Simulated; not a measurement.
# 1T-SnS2 bilayer (AB) in a perpendicular field, part 2 of 4

What dipole does a perpendicular field induce in the 1T-SnS2 bilayer (AB), and does the gap follow? A positive field points along +c.

Plane-wave DFT, PBE-D3(BJ), built-in PAW (set soft_1); PAW set soft_1 (the session's first sound run).

So far. Step 2 (Relaxation): The lattice constant a goes from 3.700 to 3.666 Å.

### 3. Atoms held, field 0

A sawtooth potential applies the field, turning back in the middle of the vacuum. With the dipole correction the typed value is the field outside the slab. The induced dipole is small, so the SCF threshold is tight.

The cell differs from the one that the last finished run ended in (c 44.230 → 26.906 Å).

Contents of input.yaml:

```yaml
crystal:
  lattice:
    - [3.6661733955, 0.0, 0.0]
    - [-1.8330866978, 3.1749992952, 0.0]
    - [0.0, 0.0, 26.9058902912]
  atoms:
    - { symbol: S, position: [0.6666666667, 0.3333333333, 0.3344992454] }
    - { symbol: Sn, position: [0.0, 0.0, 0.3895901051] }
    - { symbol: S, position: [0.3333333333, 0.6666666667, 0.4445784475] }
    - { symbol: S, position: [0.0, 0.0, 0.5554215525] }
    - { symbol: Sn, position: [0.3333333333, 0.6666666667, 0.6104098949] }
    - { symbol: S, position: [0.6666666667, 0.3333333333, 0.6655007546] }
kpoints:
  mp_grid: { grid: [18, 18, 1] }
  band_path:
    path: [[0, 0, 0], [0.5, 0, 0], [0.33333333, 0.33333333, 0], [0, 0, 0]]
    npoints: 16
hamiltonian:
  xc: pbe
  dispersion: d3bj
  pseudopotentials: { kind: paw, paw: { folder: soft_1 } }
scf:
  occupations: { method: fermi_dirac, width: 0.05 }
  convergence: { dr2_threshold: 1.0e-10 }
efield:
  axis: 3
  dipole_correction: true
  ramp_position: 0.97
  ramp_width: 0.06
  amplitude: 0
output:
  dos: { projected: true, e_range: [-6, 5] }
  bader: true
  write_potential: true
  write_density: true
  volumetric_format: npy
  elf: true
```

On the command line:

```sh
$ dft run input.yaml --threads 4 --pin off --max-ram 6144MiB --backend cpu --events-out ev --progress --plain --runs-dir out
```

Numbers of over 12 decimals in the logs are rounded to 6 here.

Output:

```text
[...]
Crystal: 6 atoms, lattice volume = 313.187 Å³
Basis set: ecut = 420 eV, 6089 PW (Γ)
Bands: 32, of which v1, the nominal top of the filled ones, is band 26 counted from 1 (25 counted from 0)
Symmetry: 6 space group operations
k-points: 37 of 324 (time reversal used)
[...]
SCF iter   1: F=—  HF=-15661.733130 eV  |F-HF|=—  |Δ(HF+E_count)|=         —  Δρ=2.71e-2  dr2=3.64e0  ethr=3.10e-3  p=0.000 e·Å  D=1.89e-15 V/Å  ΔV_dip=-0.00 eV  dr2_dipole=8.89e-8  V_vac-E_F(+/−)=6.53/6.53 eV  ⟨swp⟩=13.4  Hψ=7845  notcnv=0
efield: sawtooth ramp at fractional position 0.9700 (set: `efield.ramp_position`, or a place that a band, a saddle search or an elastic batch's reference lends), width 0.0600; the density the first Hamiltonian is built on has a dipole p = 0.000 e·Å; the dipole correction subtracts the counter field D = 1.89e-15 V/Å, which shifts the + side's vacuum level by -0.00 eV against the − side's; the planar-averaged density in the ramp window peaks in size at 5.6e-7 e/Å³
[...]
SCF iter   2: F=—  HF=-15660.729529 eV  |F-HF|=—  |Δ(HF+E_count)|=    1.00e0  Δρ=1.12e-2  dr2=3.24e-1  ethr=3.10e-3  p=-0.000 e·Å  D=-8.23e-5 V/Å  ΔV_dip=0.00 eV  dr2_dipole=3.02e-7  V_vac-E_F(+/−)=6.35/6.35 eV  ⟨swp⟩=3.2  Hψ=2468  notcnv=0  defer=55
[...]
SCF iter  13: F=-15660.695954 eV  HF=-15660.695954 eV  |F-HF|=5.64e-11  |Δ(HF+E_count)|=  6.91e-11  Δρ=1.14e-7  dr2=9.29e-11  ethr=1.00e-12  p=0.000 e·Å  D=2.63e-7 V/Å  ΔV_dip=-0.00 eV  dr2_dipole=4.38e-17  V_vac-E_F(+/−)=6.02/6.02 eV  ⟨swp⟩=11.6  Hψ=5409  notcnv=0
SCF 1 converged in 13 iterations: F = -15660.695954 eV  dr2 = 9.29e-11
[...]
NSCF: frozen V_eff on 49 k-points
efield: sawtooth ramp at fractional position 0.9700 (kept from the solve that this one continues, or follows in the run), width 0.0600; the density the first Hamiltonian is built on has a dipole p = 0.000 e·Å; the dipole correction subtracts the counter field D = 2.63e-7 V/Å, which shifts the + side's vacuum level by -0.00 eV against the − side's; the planar-averaged density in the ramp window peaks in size at 5.4e-7 e/Å³
WARN: The output density's exchange-correlation potential varies sharply where the density is thin. Do not read a vacuum level from v_tot or v_xc, or from such a field of the output density. On a cell that repeats whose density bears no net charge and no dipole along the vacuum's axis use v_es (v_loc + v_h of the components); under efield.dipole_correction with no amplitude use v_es + v_field, which holds any externa [...]
SCF converged after 13 iterations
Free energy (F): -15660.695954 eV
[...]
Internal energy: -15660.695954 eV  (E = F + TS)
E sigma→0 (E₀):  -15660.695954 eV
Entropy (-TS):   -0.000000 eV (-0.000 meV/atom)
Fermi energy:    -0.308854 eV
Dipole field:    D = 0.000000 V/Å  (p = 0.000000 e·Å, saw-weighted, corrected)
Work function:   Φ+ = 6.0167 eV   Φ− = 6.0167 eV
Levels:          The Fermi level and band energies are counted from a zero that moves with the ramp; work functions are not
[...]
--- Band table (eV; the first three rows and the last of 37) ---
  k-point 0: bands = [... 22 lower, -1.2016, -1.2016, -1.1436, -1.1436, 1.1628, 1.7837, 2.7322, 2.8239, ... 2 higher]
  k-point 1: bands = [... 22 lower, -1.3323, -1.2518, -1.1646, -1.0981, 1.3470, 1.8720, 2.9283, 3.0223, ... 2 higher]
  k-point 2: bands = [... 22 lower, -1.6479, -1.3151, -1.1287, -1.0458, 1.6886, 1.9930, 3.3160, 3.4439, ... 2 higher]
  k-point 36: bands = [... 22 lower, -1.8409, -1.7623, -1.7623, -1.6082, 1.6257, 1.6257, 4.6065, 5.0361, ... 2 higher]
--- Bader charges: 6 sites ---
  site symbol  charge [e]  shift [e]
     0      S     -0.7821     0.0016
     1     Sn      1.5634     0.0032
     2      S     -0.7813     0.0016
     3      S     -0.7813     0.0016
     4     Sn      1.5633     0.0032
     5      S     -0.7820     0.0016
  estimated error of the sums over rays = 6.4e-4 e
```

Run time: 31 s. Hardware: 4 threads of Arm Neoverse V1, shared host; peak memory 0.77 GiB.

This step gave:

```
dipole along the normal            : 4.43e-7 e·Å
gap along the path                 : 1.343 eV
smallest direct gap along the path : 1.570 eV
ionisation energy, upper face      : 6.743 eV
electron affinity, upper face      : 5.400 eV
gap, the smaller of path and mesh  : 1.343 eV
```

Running mean over a fixed 2.5 Å (it still follows the layers) of the planar mean; the ramp of the sawtooth is left out. Table of electron's electrostatic potential energy less the Fermi level by z:

```csv
z (Å),electron's electrostatic potential energy less the Fermi level (eV)
3.5,6.02
4.0,6.02
4.5,6.02
5.0,6.02
5.5,6.01
6.0,5.99
6.5,5.91
7.0,5.50
7.5,4.00
8.0,1.75
8.5,-0.542
9.0,-2.89
9.5,-4.83
10.0,-5.85
10.5,-5.95
11.0,-5.84
11.5,-4.74
12.0,-2.77
12.5,-0.523
13.0,1.30
13.5,1.88
14.0,1.01
14.5,-0.925
15.0,-3.18
15.5,-5.04
16.0,-5.90
16.5,-5.94
17.0,-5.77
17.5,-4.50
18.0,-2.46
18.5,-0.111
19.0,2.19
19.5,4.36
20.0,5.63
20.5,5.94
21.0,6.00
21.5,6.01
22.0,6.02
22.5,6.02
23.0,6.02
23.5,6.02
```

The density of states has structure finer than the step of the table below, so its rows give means over 0.2 eV, whole bins alone (the curve runs from -6 to 2.6 eV). Peaks (eV: height): -2.94: 6.94, -1.53: 14.5, -1.26: 12.1, -1.01: 11.9, -0.95: 11.2, -0.82: 13.5, 1.99: 6.12.

The density of states by energy, zero at the Fermi level of the run, which the smearing sets inside the gap; means over each step:

```csv
energy (eV),density of states (states/eV a cell)
-5.8,0.631
-5.6,0.808
-5.4,0.324
-5.2,0.383
-5.0,2.00
-4.8,3.39
-4.6,3.96
-4.4,2.49
-4.2,2.51
-4.0,2.57
-3.8,3.05
-3.6,3.27
-3.4,3.71
-3.2,4.64
-3.0,6.11
-2.8,4.63
-2.6,4.47
-2.4,2.91
-2.2,2.51
-2.0,3.08
-1.8,4.03
-1.6,9.05
-1.4,5.45
-1.2,8.43
-1.0,8.89
-0.8,7.51
-0.6,0
-0.4,0
-0.2,0
0.0,0
0.2,0
0.4,0
0.6,0.152
0.8,0.682
1.0,0.966
1.2,1.67
1.4,1.94
1.6,2.62
1.8,4.11
2.0,4.38
2.2,3.51
2.4,0.327
```

Projected DOS per atom over height of the atomic layer and energy from the Fermi level. Layers: S Sn S S Sn S from below.

Ten even steps from '0' (0.00 states/eV) to '9' (2.16 states/eV), each cell a mean:
```
000000
232232
222222
111111
000000
000000
000000
000000
404404
909909
907709
403304
202202
414414
424424
323323
212212
112211
223322
111111
000000
101101
```
Columns: height of the atomic layer (Å) from 9 to 17.9 (not evenly spaced); rows upwards: energy from the Fermi level (eV) from -5.96 to 2.59.

Electronic bands along the path, in eV, zero at the Fermi level of the run, which the smearing sets inside the gap:

| point | band 23 | band 24 | band 25 | band 26 | band 27 | band 28 | band 29 | band 30 |
| --- | --- | --- | --- | --- | --- | --- | --- | --- |
| Γ | -0.89 | -0.89 | -0.83 | -0.83 | 1.47 | 2.09 | 3.04 | 3.13 |
| halfway | -1.63 | -0.97 | -0.91 | -0.78 | 1.75 | 1.89 | 4.04 | 4.38 |
| M | -1.57 | -1.12 | -0.99 | -0.95 | 0.62 | 1.01 | 3.90 | 4.08 |
| halfway | -1.61 | -1.58 | -1.29 | -1.03 | 1.40 | 1.76 | 4.84 | 5.02 |
| K | -1.53 | -1.45 | -1.45 | -1.30 | 1.93 | 1.93 | 4.92 | 5.34 |
| halfway | -1.70 | -1.44 | -1.33 | -0.77 | 2.03 | 2.21 | 4.73 | 4.89 |
| Γ | -0.89 | -0.89 | -0.83 | -0.83 | 1.47 | 2.09 | 3.04 | 3.13 |

ELF in the ca plane at fractional y = 0.000, with atoms of Sn and S within 0.2 Å of it. It is the smooth field of the valence electrons, not physical close to the nuclei.

Ten even steps from '0' (0.00) to '9' (0.91), each cell a mean:
```
00000000000000000000122000221000499713873100
00000000000000000011232212232100179988863111
00000000000000001245553222355530037888742234
00000000000000013577775222577762002444322247
00000000000000024678875212578874000011222358
00000000000000013678875212578873001122222357
00000000000000002456664222466641015676532245
00000000000000000123433222334310158999852122
00000000000000000001222101221100389856873100
00000000000000000000121000121000499501773000
```
Columns run along c (16.0 Å, from fractional 0.06 to 0.66 of the cell), rows up along a (3.7 Å). Atoms in or near the plane, at fractional coordinates: Sn at (0.39, 0.00), S at (0.56, 0.00).

Electrostatic potential energy in the ca plane at fractional y = 0.000, with atoms of Sn and S within 0.2 Å of it. With pseudopotentials it is smooth inside the atoms' cores, unlike the true potential.

Ten even steps from '0' (-32 eV) to '9' (6 eV), each cell a mean:
```
99999999999999999999851595168999984000278999
99999999999999999999873010378999997312688889
99999999999999999999887545788999999877887888
99999999999999999998888878888899999998876778
99999999999999999998788888887899999998765677
99999999999999999998888888888899999998866677
99999999999999999999888767888999999888877788
99999999999999999999875212578999998645788889
99999999999999999999861252168999995000378899
99999999999999999999851797058999983000178999
```
Columns run along c (16.0 Å, from fractional 0.06 to 0.66 of the cell; values clipped at the 3rd and 97th percentile), rows up along a (3.7 Å). Atoms in or near the plane, at fractional coordinates: Sn at (0.39, 0.00), S at (0.56, 0.00).

Valence density in the ca plane at fractional y = 0.000, with atoms of Sn and S within 0.2 Å of it. It is the smooth field of the valence electrons, not physical close to the nuclei.

Values in units of 1e0 e/Å³, 6 rows by 16 columns, each cell a mean:
```
0.0 0.0 0.0 0.0 0.0 0.0 0.0 0.2 4.1 2.8 0.1 0.0 0.6 0.9 0.4 0.1
0.0 0.0 0.0 0.0 0.0 0.0 0.1 0.2 0.5 0.4 0.2 0.1 0.2 0.5 0.3 0.2
0.0 0.0 0.0 0.0 0.0 0.0 0.1 0.3 0.2 0.2 0.3 0.1 0.0 0.1 0.3 0.4
0.0 0.0 0.0 0.0 0.0 0.0 0.1 0.3 0.2 0.2 0.3 0.1 0.1 0.2 0.3 0.3
0.0 0.0 0.0 0.0 0.0 0.0 0.0 0.2 1.0 0.7 0.1 0.0 0.3 0.7 0.3 0.1
0.0 0.0 0.0 0.0 0.0 0.0 0.0 0.2 5.7 3.9 0.1 0.0 0.7 0.8 0.4 0.1
```
Columns run along c (16.0 Å, from fractional 0.06 to 0.66 of the cell), rows up along a (3.7 Å). Atoms in or near the plane, at fractional coordinates: Sn at (0.39, 0.00), S at (0.56, 0.00).

The gap is 1.34 eV, with the valence edge 6.74 eV and the conduction edge 5.40 eV under the upper vacuum level.

### 4. Single point, field 0.05 V/Å

input.yaml, as its differences from that of step 3:

```diff
@@ -29,6 +29,4 @@
   ramp_width: 0.06
-  amplitude: 0
+  amplitude: 0.05
 output:
-  dos: { projected: true, e_range: [-6, 5] }
-  bader: true
   write_potential: true
@@ -36,2 +34 @@
   volumetric_format: npy
-  elf: true
```

Output:

```text
[...]
Crystal: 6 atoms, lattice volume = 313.187 Å³
Basis set: ecut = 420 eV, 6089 PW (Γ)
Bands: 32, of which v1, the nominal top of the filled ones, is band 26 counted from 1 (25 counted from 0)
Symmetry: 6 space group operations
k-points: 37 of 324 (time reversal used)
[...]
k-point 0: bands = [... 22 lower, -1.2127, -1.2127, -1.1324, -1.1324, 1.1614, 1.7849, 2.7244, 2.8315, ... 2 higher]
  k-point 1: bands = [... 22 lower, -1.3383, -1.2444, -1.1748, -1.0879, 1.3454, 1.8735, 2.9207, 3.0298, ... 2 higher]
  k-point 2: bands = [... 22 lower, -1.6403, -1.3144, -1.1374, -1.0373, 1.6859, 1.9955, 3.3100, 3.4497, ... 2 higher]
  k-point 36: bands = [... 22 lower, -1.8451, -1.7871, -1.7377, -1.6042, 1.5980, 1.6532, 4.6056, 5.0069, ... 2 higher]
[key lines of the parts left out:]
SCF converged after 13 iterations
Free energy (F): -15660.696728 eV
Fermi energy:    -0.307972 eV
Dipole field:    D = 0.017874 V/Å  (p = 0.030936 e·Å, saw-weighted, corrected)
```

Run time: 21 s. Hardware: 4 threads; peak memory 0.75 GiB; 79 s of CPU time.

The dipole is 0.0309 e·Å, and the gap 1.333 eV.

### 5. Single point, field -0.05 V/Å

input.yaml, as its differences from that of step 4:

```diff
@@ -29,3 +29,3 @@
   ramp_width: 0.06
-  amplitude: 0.05
+  amplitude: -0.05
 output:
```

Output:

```text
[...]
Crystal: 6 atoms, lattice volume = 313.187 Å³
Basis set: ecut = 420 eV, 6089 PW (Γ)
Bands: 32, of which v1, the nominal top of the filled ones, is band 26 counted from 1 (25 counted from 0)
Symmetry: 6 space group operations
k-points: 37 of 324 (time reversal used)
[...]
k-point 0: bands = [... 22 lower, -1.2127, -1.2127, -1.1324, -1.1324, 1.1614, 1.7849, 2.7244, 2.8315, ... 2 higher]
  k-point 1: bands = [... 22 lower, -1.3383, -1.2444, -1.1748, -1.0879, 1.3454, 1.8735, 2.9207, 3.0298, ... 2 higher]
  k-point 2: bands = [... 22 lower, -1.6403, -1.3144, -1.1374, -1.0373, 1.6859, 1.9955, 3.3100, 3.4497, ... 2 higher]
  k-point 36: bands = [... 22 lower, -1.8451, -1.7871, -1.7377, -1.6042, 1.5980, 1.6532, 4.6056, 5.0069, ... 2 higher]
[key lines of the parts left out:]
SCF converged after 13 iterations
Free energy (F): -15660.696728 eV
Fermi energy:    -0.307972 eV
Dipole field:    D = -0.017873 V/Å  (p = -0.030933 e·Å, saw-weighted, corrected)
```

The job ended after 20 s (4 threads; peak memory 0.75 GiB).

The dipole is -0.0309 e·Å, and the gap 1.333 eV.

### 6. Atoms held, field 0.1 V/Å

input.yaml, as its differences from that of step 5:

```diff
@@ -27,5 +27,5 @@
   dipole_correction: true
-  ramp_position: 0.97
-  ramp_width: 0.06
-  amplitude: -0.05
+  ramp_position: 0.9535
+  ramp_width: 0.0929
+  amplitude: 0.1
 output:
```

Output:

```text
[...]
Crystal: 6 atoms, lattice volume = 313.187 Å³
Basis set: ecut = 420 eV, 6089 PW (Γ)
Bands: 32, of which v1, the nominal top of the filled ones, is band 26 counted from 1 (25 counted from 0)
Symmetry: 6 space group operations
k-points: 37 of 324 (time reversal used)
[...]
k-point 0: bands = [... 22 lower, -1.2350, -1.2350, -1.1096, -1.1096, 1.1574, 1.7885, 2.7060, 2.8497, ... 2 higher]
  k-point 1: bands = [... 22 lower, -1.3511, -1.2265, -1.1964, -1.0662, 1.3406, 1.8778, 2.9024, 3.0478, ... 2 higher]
  k-point 2: bands = [... 22 lower, -1.6219, -1.3123, -1.1571, -1.0177, 1.6781, 2.0028, 3.2946, 3.4647, ... 2 higher]
  k-point 36: bands = [... 22 lower, -1.8568, -1.8119, -1.7132, -1.5928, 1.5702, 1.6806, 4.6031, 4.9774, ... 2 higher]
[key lines of the parts left out:]
SCF converged after 13 iterations
Free energy (F): -15660.699048 eV
Fermi energy:    -0.305540 eV
Dipole field:    D = 0.035742 V/Å  (p = 0.061861 e·Å, saw-weighted, corrected)
```

Elapsed: 20 s, on 4 threads; peak memory 0.74 GiB.

The dipole is 0.0619 e·Å, and the gap 1.309 eV.

### 7. Single point, field 0.2 V/Å

input.yaml, as its differences from that of step 6:

```diff
@@ -29,3 +29,3 @@
   ramp_width: 0.0929
-  amplitude: 0.1
+  amplitude: 0.2
 output:
```

Output:

```text
[...]
Crystal: 6 atoms, lattice volume = 313.187 Å³
Basis set: ecut = 420 eV, 6089 PW (Γ)
Bands: 32, of which v1, the nominal top of the filled ones, is band 26 counted from 1 (25 counted from 0)
Symmetry: 6 space group operations
k-points: 37 of 324 (time reversal used)
[...]
k-point 0: bands = [... 22 lower, -1.2850, -1.2850, -1.0571, -1.0571, 1.1414, 1.8021, 2.6575, 2.8967, ... 2 higher]
  k-point 1: bands = [... 22 lower, -1.3713, -1.2477, -1.1799, -1.0149, 1.3220, 1.8939, 2.8539, 3.0948, ... 2 higher]
  k-point 2: bands = [... 22 lower, -1.5740, -1.3042, -1.2073, -0.9686, 1.6497, 2.0289, 3.2496, 3.5075, ... 2 higher]
  k-point 36: bands = [... 22 lower, -1.8960, -1.8619, -1.6648, -1.5552, 1.5142, 1.7346, 4.5927, 4.9177, ... 2 higher]
[key lines of the parts left out:]
SCF converged after 14 iterations
Free energy (F): -15660.708328 eV
Fermi energy:    -0.299030 eV
Dipole field:    D = 0.071500 V/Å  (p = 0.123751 e·Å, saw-weighted, corrected)
```

Wall time 21 s (4 threads); peak memory 0.75 GiB; 83 s of CPU time.

The dipole is 0.124 e·Å, and the gap 1.240 eV.

### 8. Atoms held, field 0.3 V/Å

input.yaml, as its differences from that of step 7:

```diff
@@ -27,6 +27,8 @@
   dipole_correction: true
-  ramp_position: 0.9535
-  ramp_width: 0.0929
-  amplitude: 0.2
+  ramp_position: 0.9509
+  ramp_width: 0.0983
+  amplitude: 0.3
 output:
+  dos: { projected: true, e_range: [-6, 5] }
+  bader: true
   write_potential: true
@@ -34 +36,2 @@
   volumetric_format: npy
+  elf: true
```

Output:

```text
[...]
Crystal: 6 atoms, lattice volume = 313.187 Å³
Basis set: ecut = 420 eV, 6089 PW (Γ)
Bands: 32, of which v1, the nominal top of the filled ones, is band 26 counted from 1 (25 counted from 0)
Symmetry: 6 space group operations
k-points: 37 of 324 (time reversal used)
[...]
k-point 36: bands = [... 22 lower, -1.9474, -1.9128, -1.6178, -1.5078, 1.4572, 1.7872, 4.5753, 4.8565, ... 2 higher]
--- Bader charges: 6 sites ---
  site symbol  charge [e]  shift [e]
     0      S     -0.7988     0.0016
     1     Sn      1.5629     0.0032
     2      S     -0.7702     0.0016
     3      S     -0.7922     0.0016
     4     Sn      1.5635     0.0032
     5      S     -0.7652     0.0016
  estimated error of the sums over rays = 6.6e-4 e
[key lines of the parts left out:]
SCF converged after 14 iterations
Free energy (F): -15660.723800 eV
Fermi energy:    -0.293831 eV
Dipole field:    D = 0.107291 V/Å  (p = 0.185697 e·Å, saw-weighted, corrected)
```

Wall time 32 s (4 threads); peak memory 0.75 GiB; 2.1 min of CPU time.

The dipole is 0.186 e·Å, and the gap 1.155 eV.

[end of part 2 of 4]

[Logs are printed without paths, hosts, clocks, repeated set-up lines and the standing remarks that a program may print on its own settings, such as how far it seeks lower states.]

[Hosts, paths, dates, database ids (printed as entryN), source tags and the programs' standing remarks are cut or masked in the printed files.]

[Maps of the electrostatic potential energy from the program leave out the sawtooth potential of an applied field or a dipole correction, so their vacuum need not be flat; planar profiles and work functions include it.]

[The density of states shown here was stored with 400 of the rows of the run's finer table, so its peaks can read low, often by over a quarter, or be missed, and its means over a window can be off by a tenth or more.]
